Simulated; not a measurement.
**Pulling apart: apex to apex contact, between Ir (111) faces with pyramids**

Aim: conductance and force as the electrodes are drawn apart.

Program: an electronic-structure code. Level of theory: DFT PBE, plane waves, PAW; relaxation of a junction, electrodes held but for their tips, in the first sound run; inputs show where later runs differ. Results are calculated unless marked as measured.

## (1) The starting structure

The cell holds 62 atoms: 62 Ir. Its edges and angles: a = 8.210 Å, b = 8.210 Å, c = 21.259 Å, α = 90.0°, β = 90.0°, γ = 60.0°. Regions: lower lead, 31 atoms (31 Ir); upper lead, 31 atoms (31 Ir). The structure is stacked along c, and the current runs across the ab planes.

## (2) Relaxation of the scattering region, displacement -1 Å

The electrodes' tips relax, while 54 atoms stay at the lead's spacing, so that the ends still repeat as a lead. A lower cutoff serves here, since only the geometry is wanted. The trace starts at a displacement of -1.0 Å from the geometry as built.

input.yaml reads:

```yaml
crystal:
  lattice:
    - [8.2095097296, 0.0, 0.0]
    - [4.1047548648, 7.1096439784, 0.0]
    - [0.0, 0.0, 21.2591544189]
  atoms:
    - { symbol: Ir, position: [0.722222222, 0.722222222, 0.0] }
    - { symbol: Ir, position: [0.722222222, 0.055555556, 0.0] }
    - { symbol: Ir, position: [0.722222222, 0.388888889, 0.0] }
    - { symbol: Ir, position: [0.055555556, 0.722222222, 0.0] }
    - { symbol: Ir, position: [0.055555556, 0.055555556, 0.0] }
    - { symbol: Ir, position: [0.055555556, 0.388888889, 0.0] }
    - { symbol: Ir, position: [0.388888889, 0.722222222, 0.0] }
    - { symbol: Ir, position: [0.388888889, 0.055555556, 0.0] }
    - { symbol: Ir, position: [0.388888889, 0.388888889, 0.0] }
    - { symbol: Ir, position: [0.833333333, 0.833333333, 0.105100396] }
    - { symbol: Ir, position: [0.833333333, 0.166666667, 0.105100396] }
    - { symbol: Ir, position: [0.833333333, 0.5, 0.105100396] }
    - { symbol: Ir, position: [0.166666667, 0.833333333, 0.105100396] }
    - { symbol: Ir, position: [0.166666667, 0.166666667, 0.105100396] }
    - { symbol: Ir, position: [0.166666667, 0.5, 0.105100396] }
    - { symbol: Ir, position: [0.5, 0.833333333, 0.105100396] }
    - { symbol: Ir, position: [0.5, 0.166666667, 0.105100396] }
    - { symbol: Ir, position: [0.5, 0.5, 0.105100396] }
    - { symbol: Ir, position: [0.944444444, 0.944444444, 0.210200791] }
    - { symbol: Ir, position: [0.944444444, 0.277777778, 0.210200791] }
    - { symbol: Ir, position: [0.944444444, 0.611111111, 0.210200791] }
    - { symbol: Ir, position: [0.277777778, 0.944444444, 0.210200791] }
    - { symbol: Ir, position: [0.277777778, 0.277777778, 0.210200791] }
    - { symbol: Ir, position: [0.277777778, 0.611111111, 0.210200791] }
    - { symbol: Ir, position: [0.611111111, 0.944444444, 0.210200791] }
    - { symbol: Ir, position: [0.611111111, 0.277777778, 0.210200791] }
    - { symbol: Ir, position: [0.611111111, 0.611111111, 0.210200791] }
    - { symbol: Ir, position: [0.388888889, 0.388888889, 0.315301187] }
    - { symbol: Ir, position: [0.722222222, 0.388888889, 0.315301187] }
    - { symbol: Ir, position: [0.388888889, 0.722222222, 0.315301187] }
    - { symbol: Ir, position: [0.5, 0.5, 0.397365036] }
    - { symbol: Ir, position: [0.5, 0.5, 0.497534569] }
    - { symbol: Ir, position: [0.611111111, 0.611111111, 0.579598417] }
    - { symbol: Ir, position: [0.277777778, 0.611111111, 0.579598417] }
    - { symbol: Ir, position: [0.611111111, 0.277777778, 0.579598417] }
    - { symbol: Ir, position: [0.388888889, 0.388888889, 0.684698813] }
    - { symbol: Ir, position: [0.388888889, 0.722222222, 0.684698813] }
    - { symbol: Ir, position: [0.388888889, 0.055555556, 0.684698813] }
    - { symbol: Ir, position: [0.722222222, 0.388888889, 0.684698813] }
    - { symbol: Ir, position: [0.722222222, 0.722222222, 0.684698813] }
    - { symbol: Ir, position: [0.722222222, 0.055555556, 0.684698813] }
    - { symbol: Ir, position: [0.055555556, 0.388888889, 0.684698813] }
    - { symbol: Ir, position: [0.055555556, 0.722222222, 0.684698813] }
    - { symbol: Ir, position: [0.055555556, 0.055555556, 0.684698813] }
    - { symbol: Ir, position: [0.5, 0.5, 0.789799209] }
    - { symbol: Ir, position: [0.5, 0.833333333, 0.789799209] }
    - { symbol: Ir, position: [0.5, 0.166666667, 0.789799209] }
    - { symbol: Ir, position: [0.833333333, 0.5, 0.789799209] }
    - { symbol: Ir, position: [0.833333333, 0.833333333, 0.789799209] }
    - { symbol: Ir, position: [0.833333333, 0.166666667, 0.789799209] }
    - { symbol: Ir, position: [0.166666667, 0.5, 0.789799209] }
    - { symbol: Ir, position: [0.166666667, 0.833333333, 0.789799209] }
    - { symbol: Ir, position: [0.166666667, 0.166666667, 0.789799209] }
    - { symbol: Ir, position: [0.611111111, 0.611111111, 0.894899604] }
    - { symbol: Ir, position: [0.611111111, 0.944444444, 0.894899604] }
    - { symbol: Ir, position: [0.611111111, 0.277777778, 0.894899604] }
    - { symbol: Ir, position: [0.944444444, 0.611111111, 0.894899604] }
    - { symbol: Ir, position: [0.944444444, 0.944444444, 0.894899604] }
    - { symbol: Ir, position: [0.944444444, 0.277777778, 0.894899604] }
    - { symbol: Ir, position: [0.277777778, 0.611111111, 0.894899604] }
    - { symbol: Ir, position: [0.277777778, 0.944444444, 0.894899604] }
    - { symbol: Ir, position: [0.277777778, 0.277777778, 0.894899604] }
kpoints:
  mp_grid: { grid: [2, 2, 1] }
scf:
  occupations: { method: fermi_dirac, width: 0.1 }
hamiltonian:
  xc: pbe
relax:
  constraints:
    - { sites: [0, 1, 2, 3, 4, 5, 6, 7, 8, 9, 10, 11, 12, 13, 14, 15, 16, 17, 18, 19, 20, 21, 22, 23, 24, 25, 26, 35, 36, 37, 38, 39, 40, 41, 42, 43, 44, 45, 46, 47, 48, 49, 50, 51, 52, 53, 54, 55, 56, 57, 58, 59, 60, 61] }
  f_tol: 0.06
  max_steps: 35
basis:
  ecutwfc: "350 eV"
```

Started as:

```console
$ dft run input.yaml --threads 8 --pin off --max-ram 20480MiB --backend cpu --events-out ev --progress --plain --runs-dir out
```

Numbers of over 12 decimals in the logs are rounded to 6 here.

The program printed:

```text
Warning: basis.ecutwfc = 350 eV is below the records' recommended 420 eV, and the density's cutoff is lower with it unless basis.ecutrho_ratio is high enough to keep the records' density cutoff: compare with a run at a higher cutoff
Engine: dft, aarch64-unknown-linux-gnu
Pseudopotentials: kind: paw
Pseudopotential: Ir, paw, valence charge 17, recommended cutoff 420 eV (normal), Ir.paw
Functional definition: PBE
  parameter kappa = 0.804
  parameter beta = 0.066725
  exchange = pbe_x(kappa = kappa, mu = beta*pi^2/3)
  correlation = pbe_c(beta = beta)
Crystal: 62 atoms, lattice volume = 1240.827 Å³
Basis set: ecut = 350 eV, 18497 PW (Γ), exchange–correlation on 108×108×270 points (8 copies of the dense FFT grid, shifted against one another)
Bands: 633, of which v1, the nominal top of the filled ones, is band 527 counted from 1 (526 counted from 0)
Symmetry: 12 space group operations
Space group: P-3m1 (ITA 164), of the structure as read, at distance tolerance 1.1e-4 Å
k-points: 2 of 4
Non-local potential: Ir, projectors of the file, l = 0: 3, l = 1: 2, l = 2: 2, l = 3: 1
PAW form: soft (Blöchl's): semilocal exchange-correlation on the pseudo side does not see the compensation charge
PAW one-centre angular grid: Ir, 590 points (default); XC on 64 Gauss nodes
Initial density: superposition of atomic densities (neutral atoms: chi_scale 0, normalization atom), corrected by the library's trained network
Initial wavefunctions: pseudopotential atomic-orbital guess
Functional: x = pbe(κ = 0.804, μ = 0.219515), c = pbe(β = 0.066725)
SCF iter   1: F=—  HF=-739959.501210 eV  |F-HF|=—  |Δ(HF+E_count)|=         —  Δρ=1.32e-2  dr2=3.20e1  ethr=1.77e-3  ⟨swp⟩=7.0  Hψ=4547  notcnv=0  defer=46
preconditioner: auto → LDOS  [metal: Δε(μ)=0.014 eV  Ē_g=6.129 eV  σ=0.100 eV  W_gap=0.04  n_scr=400 (ndim 8)  ℏωp=24.9 eV  f_vac=0.212  D(μ)=92.04/eV (n_scr^D=1044)  β→1.0]
SCF iter   2: F=—  HF=-739959.194707 eV  |F-HF|=—  |Δ(HF+E_count)|=   3.07e-1  Δρ=5.07e-3  dr2=3.00e-1  ethr=1.77e-3  ⟨swp⟩=2.0  Hψ=1477  notcnv=0  defer=61
SCF iter   3: F=—  HF=-739959.160643 eV  |F-HF|=—  |Δ(HF+E_count)|=   3.41e-2  Δρ=3.66e-3  dr2=2.23e-1  ethr=2.84e-5  ⟨swp⟩=3.0  Hψ=2856  notcnv=0  defer=63
SCF iter   4: F=—  HF=-739959.107074 eV  |F-HF|=—  |Δ(HF+E_count)|=   5.36e-2  Δρ=1.19e-3  dr2=1.87e-2  ethr=2.11e-5  ⟨swp⟩=2.0  Hψ=1770  notcnv=0  defer=63
SCF iter   5: F=—  HF=-739959.102694 eV  |F-HF|=—  |Δ(HF+E_count)|=   4.38e-3  Δρ=2.43e-4  dr2=2.27e-3  ethr=1.78e-6  ⟨swp⟩=2.0  Hψ=1866  notcnv=0  defer=63
SCF iter   6: F=—  HF=-739959.102447 eV  |F-HF|=—  |Δ(HF+E_count)|=   2.47e-4  Δρ=9.24e-5  dr2=2.13e-4  ethr=2.15e-7  ⟨swp⟩=2.0  Hψ=1866  notcnv=0  defer=63
SCF iter   7: F=-739959.102417 eV  HF=-739959.102419 eV  |F-HF|=1.58e-6  |Δ(HF+E_count)|=   2.80e-5  Δρ=3.19e-5  dr2=1.73e-5  ethr=8.54e-9  ⟨swp⟩=3.0  Hψ=4696  notcnv=0
SCF 1 converged in 7 iterations: F = -739959.102417 eV  dr2 = 1.73e-5
  greatest PAW one-centre occupation: 1.002 electrons in one spin orbital (limit 2), on the Ir atom at site 31 (counted from 0), in its partial waves of l = 1
relax step   1: F+E_penalty+E_count = -739959.10241749 eV  Δ(F+E_penalty+E_count) = +0.000e0 eV  max|allowed force component| = 3.097e0 eV/Å  Δτ_max = 0.0000 Å  (7 SCF iters, dr2 threshold 9.00e-5 eV, accepted)
Initial density: handed on by an earlier stage of this run
Initial wavefunctions: those handed on with the density
iter 1 solved again at ethr=1.25e-3 eV; its pass at ethr=3.10e-3 eV (dr2=1.32e1 eV) is discarded
SCF iter   1: F=—  HF=-739961.628281 eV  |F-HF|=—  |Δ(HF+E_count)|=         —  Δρ=1.48e-2  dr2=1.04e1  ethr=1.25e-3  ⟨swp⟩=1.0  Hψ=4054  notcnv=0  defer=62
preconditioner: auto → LDOS  [metal: Δε(μ)=0.031 eV  Ē_g=6.204 eV  σ=0.100 eV  W_gap=0.08  n_scr=400 (ndim 8)  ℏωp=24.9 eV  f_vac=0.219  D(μ)=83.77/eV (n_scr^D=880)  β→1.0]
SCF iter   2: F=—  HF=-739961.532058 eV  |F-HF|=—  |Δ(HF+E_count)|=   9.62e-2  Δρ=6.16e-3  dr2=1.04e0  ethr=9.89e-4  ⟨swp⟩=2.0  Hψ=1905  notcnv=0  defer=62
SCF iter   3: F=—  HF=-739961.324469 eV  |F-HF|=—  |Δ(HF+E_count)|=   2.08e-1  Δρ=2.43e-3  dr2=1.73e-1  ethr=9.86e-5  ⟨swp⟩=3.0  Hψ=2388  notcnv=0  defer=62
SCF iter   4: F=—  HF=-739961.288720 eV  |F-HF|=—  |Δ(HF+E_count)|=   3.57e-2  Δρ=1.03e-3  dr2=2.52e-2  ethr=1.64e-5  ⟨swp⟩=2.0  Hψ=2023  notcnv=0  defer=62
SCF iter   5: F=—  HF=-739961.283074 eV  |F-HF|=—  |Δ(HF+E_count)|=   5.65e-3  Δρ=3.42e-4  dr2=3.59e-3  ethr=2.39e-6  ⟨swp⟩=2.0  Hψ=1858  notcnv=0  defer=62
SCF iter   6: F=—  HF=-739961.282491 eV  |F-HF|=—  |Δ(HF+E_count)|=   5.83e-4  Δρ=1.23e-4  dr2=4.97e-4  ethr=3.41e-7  ⟨swp⟩=2.5  Hψ=2307  notcnv=0  defer=62
SCF iter   7: F=-739961.282427 eV  HF=-739961.282451 eV  |F-HF|=2.42e-5  |Δ(HF+E_count)|=   4.05e-5  Δρ=4.51e-5  dr2=3.98e-5  ethr=9.49e-9  ⟨swp⟩=3.0  Hψ=4545  notcnv=0
SCF 2 converged in 7 iterations: F = -739961.282427 eV  dr2 = 3.98e-5
  greatest PAW one-centre occupation: 1.000 electrons in one spin orbital (limit 2), on the Ir atom at site 30 (counted from 0), in its partial waves of l = 1
relax step   2: F+E_penalty+E_count = -739961.28242669 eV  Δ(F+E_penalty+E_count) = -2.180e0 eV  max|allowed force component| = 1.274e0 eV/Å  Δτ_max = 0.1964 Å  (7 SCF iters, dr2 threshold 1.00e-4 eV, accepted)
SCF iter   1: F=—  HF=-739961.362387 eV  |F-HF|=—  |Δ(HF+E_count)|=         —  Δρ=3.58e-3  dr2=6.99e-1  ethr=2.58e-4  ⟨swp⟩=3.0  Hψ=2179  notcnv=0  defer=62
preconditioner: auto → LDOS  [metal: Δε(μ)=0.009 eV  Ē_g=6.204 eV  σ=0.100 eV  W_gap=0.02  n_scr=400 (ndim 8)  ℏωp=24.9 eV  f_vac=0.220  D(μ)=84.59/eV (n_scr^D=880)  β→1.0]
SCF iter   2: F=—  HF=-739961.350072 eV  |F-HF|=—  |Δ(HF+E_count)|=   1.23e-2  Δρ=1.31e-3  dr2=4.63e-2  ethr=6.64e-5  ⟨swp⟩=2.0  Hψ=1970  notcnv=0  defer=62
SCF iter   3: F=—  HF=-739961.340791 eV  |F-HF|=—  |Δ(HF+E_count)|=   9.28e-3  Δρ=5.94e-4  dr2=1.03e-2  ethr=4.39e-6  ⟨swp⟩=3.0  Hψ=2766  notcnv=0  defer=62
SCF iter   4: F=—  HF=-739961.338520 eV  |F-HF|=—  |Δ(HF+E_count)|=   2.27e-3  Δρ=1.70e-4  dr2=8.29e-4  ethr=9.82e-7  ⟨swp⟩=2.0  Hψ=1829  notcnv=0  defer=62
SCF iter   5: F=—  HF=-739961.338523 eV  |F-HF|=—  |Δ(HF+E_count)|=   2.33e-6  Δρ=6.88e-5  dr2=1.50e-4  ethr=7.86e-8  ⟨swp⟩=3.0  Hψ=1804  notcnv=0  defer=62
SCF iter   6: F=-739961.338497 eV  HF=-739961.338512 eV  |F-HF|=1.54e-5  |Δ(HF+E_count)|=   1.06e-5  Δρ=2.27e-5  dr2=1.90e-5  ethr=9.49e-9  ⟨swp⟩=3.0  Hψ=4027  notcnv=0
SCF 3 converged in 6 iterations: F = -739961.338497 eV  dr2 = 1.90e-5
  greatest PAW one-centre occupation: 1.000 electrons in one spin orbital (limit 2), on the Ir atom at site 31 (counted from 0), in its partial waves of l = 1
[...]
SCF 4 converged in 7 iterations: F = -739961.340212 eV  dr2 = 4.91e-8
relax step   4: F+E_penalty+E_count = -739961.34021223 eV  Δ(F+E_penalty+E_count) = -1.715e-3 eV  max|allowed force component| = 1.303e-2 eV/Å  Δτ_max = 0.0057 Å  (7 SCF iters, accepted)
SCF converged after 7 iterations
Free energy (F): -739961.340212 eV
Harris-Foulkes:  -739961.340212 eV  (|F-HF|=3.68e-8)
Internal energy: -739958.586924 eV  (E = F + TS)
E sigma→0 (E₀):  -739959.963568 eV
Entropy (-TS):   -2.753288 eV (-44.408 meV/atom)
Fermi energy:    16.561909 eV
--- Per-component energies (eV) ---
  E_band       = -14412.427514
  E_kinetic    = 38561.667337
  E_local      = -490869.740517  (includes V_loc(G=0)·N_el)
  E_nonlocal   = 4516.548637
  E_hartree    = 233150.668840
  E_xc         = -16570.733363
  E_vxc        = -18546.048288  (∫ρ·V_xc dr)
  E_paw        = -571849.773857  (= ΣΔE_a)
  E_vpaw       = -14376.154300  (= ΣTr[D̂ρ^β])
  E_aug_tail   = 0.023426  (compensation charges beyond the density's cutoff)
  E_ewald      = 63102.752574
  E_smearing   = -2.753288  (= −TS)
  E_closure    = 0.000000  (closes the sum)
  Σ components = -739961.340212   (vs F -739961.340212, Δ=0.00e0)
--- Forces (eV/Å), atoms counted from 1 ---
  atom   1  Ir     0.03280837     0.01894192     0.17494605
  atom   2  Ir    -0.00000000    -0.03788384     0.17494605
  atom   3  Ir     0.11042449    -0.06375361     0.32385859
  atom   4  Ir    -0.03280837     0.01894192     0.17494605
  atom   5  Ir     0.12338832     0.07123828    -0.33652553
  atom   6  Ir     0.00000000    -0.14247656    -0.33652553
  atom   7  Ir    -0.00000000     0.12750722     0.32385859
  atom   8  Ir    -0.12338832     0.07123828    -0.33652553
  atom   9  Ir    -0.11042449    -0.06375361     0.32385859
  atom  10  Ir    -0.00000000     0.00000000     0.47897708
  atom  11  Ir     0.00767078    -0.08161138     0.17470663
  atom  12  Ir     0.07451292     0.03416260     0.17470663
  atom  13  Ir    -0.06684214     0.04744878     0.17470663
  atom  14  Ir     0.00000000     0.00000000    -0.42020832
  atom  15  Ir    -0.07451292     0.03416260     0.17470663
  atom  16  Ir     0.06684214     0.04744878     0.17470663
  atom  17  Ir    -0.00767078    -0.08161138     0.17470663
  atom  18  Ir     0.00000000     0.00000000    -0.24696643
  atom  19  Ir    -0.16663234    -0.09620523    -0.68142447
  atom  20  Ir     0.33573223    -0.19383509     0.19122655
  atom  21  Ir     0.00000000     0.19241045    -0.68142447
  atom  22  Ir    -0.00000000     0.38767019     0.19122655
  atom  23  Ir    -0.33573223    -0.19383509     0.19122655
  atom  24  Ir    -1.39249063     0.80395484    -1.05366400
  atom  25  Ir     0.16663234    -0.09620523    -0.68142447
  atom  26  Ir     0.00000000    -1.60790968    -1.05366400
  atom  27  Ir     1.39249063     0.80395484    -1.05366400
  atom  28  Ir     0.00184778     0.00106682    -0.00192429
  atom  29  Ir    -0.00184778     0.00106682    -0.00192429
  atom  30  Ir     0.00000000    -0.00213363    -0.00192429
  atom  31  Ir     0.00000000    -0.00000000    -0.01303235
  atom  32  Ir    -0.00000000     0.00000000     0.01303235
  atom  33  Ir    -0.00184778    -0.00106682     0.00192429
  atom  34  Ir     0.00184778    -0.00106682     0.00192429
  atom  35  Ir    -0.00000000     0.00213363     0.00192429
  atom  36  Ir    -1.39249063    -0.80395484     1.05366400
  atom  37  Ir    -0.00000000     1.60790968     1.05366400
  atom  38  Ir    -0.16663234     0.09620523     0.68142447
  atom  39  Ir     1.39249063    -0.80395484     1.05366400
  atom  40  Ir     0.33573223     0.19383509    -0.19122655
[...]
atom  51  Ir    -0.07451292    -0.03416260    -0.17470663
  atom  52  Ir    -0.00767078     0.08161138    -0.17470663
  atom  53  Ir     0.00000000    -0.00000000    -0.47897708
  atom  54  Ir     0.11042449     0.06375361    -0.32385859
  atom  55  Ir     0.12338832    -0.07123828     0.33652553
  atom  56  Ir     0.00000000    -0.12750722    -0.32385859
  atom  57  Ir    -0.00000000     0.14247656     0.33652553
  atom  58  Ir    -0.12338832    -0.07123828     0.33652553
  atom  59  Ir     0.03280837    -0.01894192    -0.17494605
  atom  60  Ir    -0.11042449     0.06375361    -0.32385859
  atom  61  Ir     0.00000000     0.03788384    -0.17494605
  atom  62  Ir    -0.03280837    -0.01894192    -0.17494605
  max |Σ_I F_I| component: 3.68e-16 eV/Å
--- Relaxed structure (4 steps of the walk, 4 accepted, 0 SCFs on fresh bases) ---
  F+E_penalty+E_count = -739961.34021223 eV   max|allowed force component| = 1.303e-2 eV/Å
  atoms:
    - { symbol: Ir, position: [0.722222, 0.722222, 1.612903190263021e-10] }
    - { symbol: Ir, position: [0.722222222, 0.055556, 1.612903190263021e-10] }
    - { symbol: Ir, position: [0.722222, 0.388889, 1.612903190263021e-10] }
    - { symbol: Ir, position: [0.055556, 0.722222, 1.612903190263021e-10] }
    - { symbol: Ir, position: [0.055556, 0.055556, 1.612903190263021e-10] }
    - { symbol: Ir, position: [0.055556, 0.388889, 1.612903190263021e-10] }
    - { symbol: Ir, position: [0.388889, 0.722222, 1.612903190263021e-10] }
    - { symbol: Ir, position: [0.388889, 0.055556, 1.612903190263021e-10] }
    - { symbol: Ir, position: [0.388889, 0.388889, 1.612903190263021e-10] }
    - { symbol: Ir, position: [0.833333, 0.833333, 0.105100] }
    - { symbol: Ir, position: [0.833333, 0.166667, 0.105100] }
    - { symbol: Ir, position: [0.833333, 0.500000, 0.105100] }
    - { symbol: Ir, position: [0.166667, 0.833333, 0.105100] }
    - { symbol: Ir, position: [0.166667, 0.166667, 0.105100] }
    - { symbol: Ir, position: [0.166666667, 0.500000, 0.105100] }
    - { symbol: Ir, position: [0.5, 0.833333, 0.105100] }
    - { symbol: Ir, position: [0.500000, 0.166667, 0.105100] }
    - { symbol: Ir, position: [0.500000, 0.500000, 0.105100] }
    - { symbol: Ir, position: [0.944444, 0.944444, 0.210201] }
    - { symbol: Ir, position: [0.944444, 0.277778, 0.210201] }
    - { symbol: Ir, position: [0.944444, 0.611111, 0.210201] }
    - { symbol: Ir, position: [0.277778, 0.944444, 0.210201] }
    - { symbol: Ir, position: [0.277778, 0.277778, 0.210201] }
    - { symbol: Ir, position: [0.277778, 0.611111111, 0.210201] }
    - { symbol: Ir, position: [0.611111, 0.944444, 0.210201] }
    - { symbol: Ir, position: [0.611111111, 0.277778, 0.210201] }
    - { symbol: Ir, position: [0.611111111, 0.611111111, 0.210201] }
    - { symbol: Ir, position: [0.391077, 0.391077, 0.305023] }
    - { symbol: Ir, position: [0.717847, 0.391077, 0.305023] }
    - { symbol: Ir, position: [0.391077, 0.717847, 0.305023] }
    - { symbol: Ir, position: [0.500000, 0.500000, 0.395229] }
    - { symbol: Ir, position: [0.500000, 0.500000, 0.499671] }
    - { symbol: Ir, position: [0.608923, 0.608923, 0.589877] }
    - { symbol: Ir, position: [0.282153, 0.608923, 0.589877] }
    - { symbol: Ir, position: [0.608923, 0.282153, 0.589877] }
    - { symbol: Ir, position: [0.388889, 0.388889, 0.684699] }
    - { symbol: Ir, position: [0.388889, 0.722222, 0.684699] }
    - { symbol: Ir, position: [0.388889, 0.055556, 0.684699] }
    - { symbol: Ir, position: [0.722222, 0.388889, 0.684699] }
    - { symbol: Ir, position: [0.722222, 0.722222, 0.684699] }
[...]
- { symbol: Ir, position: [0.166666667, 0.500000, 0.789799] }
    - { symbol: Ir, position: [0.166667, 0.833333, 0.789799] }
    - { symbol: Ir, position: [0.166667, 0.166667, 0.789799] }
    - { symbol: Ir, position: [0.611111111, 0.611111111, 0.894900] }
    - { symbol: Ir, position: [0.611111, 0.944444, 0.894900] }
    - { symbol: Ir, position: [0.611111111, 0.277778, 0.894900] }
    - { symbol: Ir, position: [0.944444, 0.611111, 0.894900] }
    - { symbol: Ir, position: [0.944444, 0.944444, 0.894900] }
    - { symbol: Ir, position: [0.944444, 0.277778, 0.894900] }
    - { symbol: Ir, position: [0.277778, 0.611111111, 0.894900] }
    - { symbol: Ir, position: [0.277778, 0.944444, 0.894900] }
    - { symbol: Ir, position: [0.277778, 0.277778, 0.894900] }
```

Wall time 1.8 min (8 threads of Arm Neoverse N1, shared host); peak memory 4.6 GiB; 14 min of CPU time.

Relaxation path:

```tsv
step	energy less that of the first step (eV)	largest force component (eV/Å)
1	0.0000	3.0968
2	-2.1800	1.2741
3	-2.2361	0.1009
4	-2.2378	0.0130
```

The run keeps the 12 symmetry operations that it works with, so distortions that break them were not tested.

The atoms that moved most (Å):

```tsv
atom	dx	dy	dz	length
Ir35	0.000	0.031	0.219	0.221
Ir34	0.027	-0.016	0.219	0.221
Ir33	-0.027	-0.016	0.219	0.221
Ir28	0.027	0.016	-0.219	0.221
Ir30	0.000	-0.031	-0.219	0.221
Ir29	-0.027	0.016	-0.219	0.221
Ir31	0.000	0.000	-0.045	0.045
Ir32	0.000	0.000	0.045	0.045
```

This step gave:

* energy at zero smearing: -739959.9636 eV

The largest force component on a free atom ends at 0.013 eV/Å, under the limit of 0.06. 

(Part 1 of 6 ends here.)

[Logs are printed without paths, hosts, clocks, repeated set-up lines and the standing remarks that a program may print on its own settings, such as how far it seeks lower states.]

[Hosts, paths, dates, database ids (printed as entryN), source tags and the programs' standing remarks are cut or masked in the printed files.]
